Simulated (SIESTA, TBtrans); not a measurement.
# 5 atomic layers of GaAs(001), As-terminated, between Pd(100) leads (relaxed at zero bias, lead layers held): electron transport, part 3 of 3

Which level of theory is enough for the transmission of 5 atomic layers of GaAs(001), As-terminated, between Pd(100) leads (relaxed at zero bias, lead layers held)? The current runs along the third cell vector; the first and last atoms are layers of the leads.

SIESTA 5.4.2 and TBtrans 5.4.2; PBE, numerical atomic orbitals (DZP), PseudoDojo norm-conserving files converted to PSML; other levels are named step by step (the session's first sound run).

So far, conductance (G₀): step 5 (transmission at zero bias, case PBE, DZP, periodic) 0.413. Also open channels of the lead: step 5 3.16.

In doubt: a PseudoDojo file used here is known to give poor structures and forces (steps 6, 7), which bears on pressures, cells, forces and phonons.

## Step 6: Self-consistent junction, 0 V, case basis SZP

This step: PBE, numerical atomic orbitals (SZP), PseudoDojo norm-conserving files converted to PSML; periodic run of the junction (SIESTA 5.4.2).

Changed here: basis SZP. A smaller basis is cheaper as a rule and a larger one more complete; the conductance shows what that is worth. The electrode was run again at this level first.

The input, DEV.fdf:

```
SystemLabel DEV
NumberOfAtoms 31
NumberOfSpecies 3
%block ChemicalSpeciesLabel
  1 46 Pd
  2 33 As
  3 31 Ga
%endblock ChemicalSpeciesLabel
LatticeConstant 1.0 Ang
%block LatticeVectors
  3.940000 0.000000 0.000000
  0.000000 3.940000 0.000000
  0.000000 0.000000 33.124943
%endblock LatticeVectors
AtomicCoordinatesFormat Ang
%block AtomicCoordinatesAndAtomicSpecies
  0.000000 0.000000 0.985000 1
  1.970000 1.970000 0.985000 1
  1.970000 0.000000 2.955000 1
  0.000000 1.970000 2.955000 1
  0.000000 0.000000 4.925000 1
  1.970000 1.970000 4.925000 1
  1.970000 0.000000 6.895000 1
  0.000000 1.970000 6.895000 1
  0.000000 -0.000000 8.894626 1
  1.970000 1.970000 8.851846 1
  1.970000 0.000000 10.816961 1
  0.000000 1.970000 10.934837 1
  0.000000 0.000000 12.475234 2
  1.970000 -0.000000 14.100623 3
  1.970000 1.970000 15.578561 2
  -0.000000 1.970000 17.055749 3
  -0.000000 -0.000000 18.681321 2
  1.970000 0.000000 20.220633 1
  -0.000000 1.970000 20.337931 1
  0.000000 -0.000000 22.260767 1
  1.970000 1.970000 22.302811 1
  1.970000 0.000000 24.266859 1
  0.000000 1.970000 24.255044 1
  0.000000 0.000000 26.229943 1
  1.970000 1.970000 26.229943 1
  1.970000 0.000000 28.199943 1
  0.000000 1.970000 28.199943 1
  0.000000 0.000000 30.169943 1
  1.970000 1.970000 30.169943 1
  1.970000 0.000000 32.139943 1
  0.000000 1.970000 32.139943 1
%endblock AtomicCoordinatesAndAtomicSpecies
XC.Functional GGA
XC.Authors PBE
PAO.BasisSize SZP
PAO.EnergyShift 0.01 Ry
PAO.SplitNorm 0.15
Mesh.Cutoff 300 Ry
ElectronicTemperature 300 K
Spin non-polarized
MaxSCFIterations 200
SCF.MustConverge true
SCF.DM.Tolerance 0.0001
SCF.H.Tolerance 0.001 eV
SCF.Mixer.Method Pulay
SCF.Mixer.Weight 0.05
SCF.Mixer.History 10
WriteMullikenPop 1
%block kgrid.MonkhorstPack
  8 0 0 0.0
  0 8 0 0.0
  0 0 2 0.0
%endblock kgrid.MonkhorstPack
%block TS.Elecs
  Left
  Right
%endblock TS.Elecs
%block TS.Elec.Left
  HS ELEC.TSHS
  DM-init bulk
  chemical-potential Left
  semi-inf-direction -A3
  electrode-position 1
  bulk true
  Eta 0.0001 eV
  Out-of-core true
  tbt.Out-of-core false
%endblock TS.Elec.Left
%block TS.Elec.Right
  HS ELEC.TSHS
  DM-init bulk
  chemical-potential Right
  semi-inf-direction +A3
  electrode-position end -1
  bulk true
  Eta 0.0001 eV
  Out-of-core true
  tbt.Out-of-core false
%endblock TS.Elec.Right
%block TS.ChemPots
  Left
  Right
%endblock TS.ChemPots
%block TS.ChemPot.Left
  mu V/2
  contour.eq
    begin
      C-Left
      T-Left
    end
%endblock TS.ChemPot.Left
%block TS.Contour.C-Left
  part circle
  from -110.0 eV + V/2 to -10 kT + V/2
  points 40
  method g-legendre
%endblock TS.Contour.C-Left
%block TS.Contour.T-Left
  part tail
  from prev to inf
  points 10
  method g-fermi
%endblock TS.Contour.T-Left
%block TS.ChemPot.Right
  mu -V/2
  contour.eq
    begin
      C-Right
      T-Right
    end
%endblock TS.ChemPot.Right
%block TS.Contour.C-Right
  part circle
  from -110.0 eV - V/2 to -10 kT - V/2
  points 40
  method g-legendre
%endblock TS.Contour.C-Right
%block TS.Contour.T-Right
  part tail
  from prev to inf
  points 10
  method g-fermi
%endblock TS.Contour.T-Right
TS.Elecs.Neglect.Principal true
TS.Contours.Eq.Pole 2.5 eV
%block TS.Contours.nEq
  neq
%endblock TS.Contours.nEq
%block TS.Contour.nEq.neq
  part line
  from -|V|/2 - 5 kT to |V|/2 + 5 kT
  delta 0.02 eV
  method mid-rule
%endblock TS.Contour.nEq.neq
Diag.ParallelOverK true
SaveElectrostaticPotential true
DM.UseSaveDM true
SolutionMethod diagon
TS.HS.Save true
```

Started as:

```bash
$ OMP_NUM_THREADS=1 mpirun -n 4 siesta DEV.fdf > szp.scf0.out
```

The program printed:

```text
[...]
initatomlists: Number of atoms, orbitals, and projectors:     31   408   558
siesta: k-grid: Number of k-points = 77
Attempting to read DM from file... Failed...
InitMesh: MESH = 48 x 48 x 360 = 829440
[...]
iscf     Eharris(eV)        E_KS(eV)     FreeEng(eV)     dDmax    Ef(eV) dHmax(eV)
[...]
scf:   31  -108638.926094  -108638.926097  -108639.058994  0.000028 -5.422017  0.002005
   scf:   32  -108638.926093  -108638.926095  -108639.058994  0.000016 -5.422009  0.001135
   scf:   33  -108638.926092  -108638.926093  -108639.058994  0.000013 -5.422006  0.001106
   scf:   34  -108638.926074  -108638.926084  -108639.058994  0.000027 -5.421936  0.000789
[...]
SCF Convergence by DM+H criterion
max |DM_out - DM_in|         :     0.0000271571
max |H_out - H_in|      (eV) :     0.0007893076
SCF cycle converged after 34 iterations
siesta:         Total = -108638.926084
siesta:         Fermi =      -5.421936
Job completed
```

It took 4.4 min on 4 MPI ranks of Arm Neoverse V1, shared host; peak memory 1.3 GiB.

Numbers from this step:

```yaml
free_energy: -108639.0590 eV
fermi_energy: -5.422 eV
orbitals: 408
lead_step: 0.01662 eV
```

Counted from each run's Fermi level, the end layer's on-site energies lie 0.017 eV from those of the bulk electrode, a small step on average. The largest force on an atom between the electrode layers is 0.33 eV/Å.

## Step 7: Transmission at zero bias, case basis SZP

This step: PBE, numerical atomic orbitals (SZP), PseudoDojo norm-conserving files converted to PSML; Hamiltonian of the periodic cell between leads' self-energies (TBtrans 5.4.2).

The input, TBT.fdf:

```
TS.Voltage 0 eV
TBT.HS DEV.TSHS
%block TBT.k
  14 0 0 0.0
  0 14 0 0.0
  0 0 1 0.0
%endblock TBT.k
%block TBT.Contour.line
  from -1.02 eV to 1.02 eV
  delta 0.04 eV
  method mid-rule
%endblock TBT.Contour.line
TBT.T.Bulk true
TBT.DOS.Gf true
TBT.T.Eig 0
TBT.Elecs.Eta 0.0001 eV
%include DEV.fdf
```

Started as:

```bash
$ OMP_NUM_THREADS=1 mpirun -n 4 tbtrans TBT.fdf > szp.tbt0.out
```

The program printed:

```text
[set-up: chosen lines alone; mixer, timer, moment and ruler lines and repeats of a warning are left out throughout]
                           *  WELCOME TO TBtrans  *
reinit: Reading from file TBT.fdf
reinit: System Label: DEV
tbt: Number of transport k-points = 100
tbt: Electronic temperature (reference)             =  300.0000 K
tbt: No applied bias
tbt:           >> Electrodes <<
tbt: >> Left
tbt:   Chemical shift                               =    0.000000 eV
tbt:   Electronic temperature                       =  300.000000 K
[...]
tbt:   Electronic temperature                       =  300.000000 K
tbt:   Electrode self-energy imaginary Eta          =  0.1000E-03 eV
ts:              >> TBtrans contour <<
 Left principal cell is perfect!
 Right principal cell is perfect!
Region (15): [A]-device
  [ 9 -- 23 ]
  [ 1 -- 8 ]
  [ 9 -- 14 ]
  [ 24 -- 31 ]
  [ 17 -- 23 ]
Region (3): [TRI] device region
tbt: [memory] sum of electrode and sparse: 8.806 MB
tbt: Estimated file size of DEV.TBT.nc: 8.005 MB
[...]
Currents (ensure entire Fermi function window):
Left -> Right, V [V] / I [A]:  0.00000     V /  0.00000     A
Left -> Right, V [V] / P [W]:  0.00000     V /  0.00000     W
```

Elapsed: 2.7 min, on 4 MPI ranks; peak memory 0.21 GiB.

This step gave:

| Property | Result |
| --- | --- |
| transmission at the Fermi level | 0.3706 |
| open channels of the lead | 3.078 |
| conductance | 0.3831 G₀ |
| conductance per area | 1.91e14 S/m² |

One spin. Table of transmission by energy, zero at the Fermi level:

```csv
energy (eV),transmission
-1.000,0.432
-0.920,0.483
-0.840,0.587
-0.800,0.539
-0.720,0.540
-0.600,0.582
-0.520,0.562
-0.440,0.556
-0.320,0.495
-0.240,0.471
-0.160,0.433
-0.040,0.429
0.000,0.371
0.040,0.365
0.160,0.290
0.240,0.268
0.320,0.299
0.400,0.314
0.440,0.305
0.520,0.254
0.600,0.290
0.640,0.318
0.720,0.302
0.800,0.307
0.920,0.297
1.000,0.349
```

The conductance is 0.383 G0, 7.1 % under that of the case PBE, DZP, periodic. Per area that is a resistance of 0.00523 Ω µm², or 4.57 fΩ m² once the contact resistance of the lead's 3.059 channels (thermal mean) is taken off.

## Step 8: Levels compared

This step: transmission of one junction over levels of basis, functional and code, with cost (SIESTA post-processed).

The levels are set side by side. They share one geometry, unless a row names other leads, so they differ by the settings that each row names.

Times from shared hosts. Ladder, by row:

```csv
level,program,"T at E_F, sum over listed spins",conductance (G0),r.m.s. of T(E) from the first row,"core-minutes, all zero-bias steps"
"PBE, DZP, periodic",TBtrans,0.4069,0.4126,0,75.04
basis SZP,TBtrans,0.3706,0.3831,0.03342,29.47
```

1e-10 stands for smaller values and for energies where a level's lead has no channel. Table of transmission by energy, zero at the Fermi level:

```csv
energy (eV),"PBE, DZP, periodic",basis SZP
-1.000,0.422,0.432
-0.920,0.460,0.483
-0.880,0.521,0.519
-0.800,0.515,0.539
-0.760,0.531,0.530
-0.720,0.483,0.540
-0.640,0.546,0.537
-0.600,0.597,0.582
-0.520,0.536,0.562
-0.440,0.556,0.556
-0.360,0.547,0.528
-0.320,0.534,0.495
-0.240,0.498,0.471
-0.160,0.456,0.433
-0.120,0.462,0.427
-0.040,0.435,0.429
0.000,0.407,0.371
0.040,0.398,0.365
0.120,0.354,0.300
0.160,0.328,0.290
0.240,0.290,0.268
0.320,0.326,0.299
0.360,0.329,0.309
0.400,0.329,0.314
0.440,0.318,0.305
0.520,0.280,0.254
0.600,0.343,0.290
0.640,0.362,0.318
0.720,0.345,0.302
0.800,0.341,0.307
0.880,0.328,0.286
0.920,0.347,0.297
1.000,0.391,0.349
```

## Step 9: Results

| Property | Result |
| --- | --- |
| conductance, PBE, DZP, periodic | 0.413 G₀ |
| conductance, basis SZP | 0.383 G₀ |
| largest force component left on a free atom in the relaxation shown, at its settings | 0.0769 eV/Å |

The conductance is 0.413 G0 by PBE, DZP, periodic and spans 0.383 (basis SZP) to 0.413 G0 (PBE, DZP, periodic) over the 2 levels of the ladder counted here; side tests aren't counted. So the choice hardly matters here. In the case PBE, DZP, periodic the junction passes 13 % of what the lead's channels allow. Among rungs that give a conductance the cost spans 29 to 75 core-minutes on shared hosts, where costs within about 30 % count as alike and the number of cycles enters too; among the ladder's rungs the cheapest within 10 % of the conductance by PBE, DZP, periodic is basis SZP, a match at the Fermi level that need not hold over the whole curve. In the case basis SZP T(E) doesn't run one way near the Fermi level; it lies from 0.35 to 0.43 within 0.08 eV. The transverse mesh and the energy step were not refined, so the conductance is not shown to be converged. The join to the bulk electrodes is poor in 1 of the transmission runs shown, as the density of states beside them shows, so differences of a few per cent between cases aren't significant. The barrier is strained to the lead's lattice, with one termination and registry; semilocal functionals give it too small a gap. Of the session's 8 records, 1 is not shown: repeated electrode runs and relaxations, cycles of the same form as earlier ones, some side tests of settings, or summaries that rest on unsound runs.

[Logs are printed without paths, hosts, clocks, repeated set-up lines and the standing remarks that a program may print on its own settings, such as how far it seeks lower states.]

[Hosts, paths, dates, database ids (printed as entryN), source tags and the programs' standing remarks are cut or masked in the printed files.]

[The hand estimate by Mott's formula is printed only where it lies within 25 % of the full integral.]
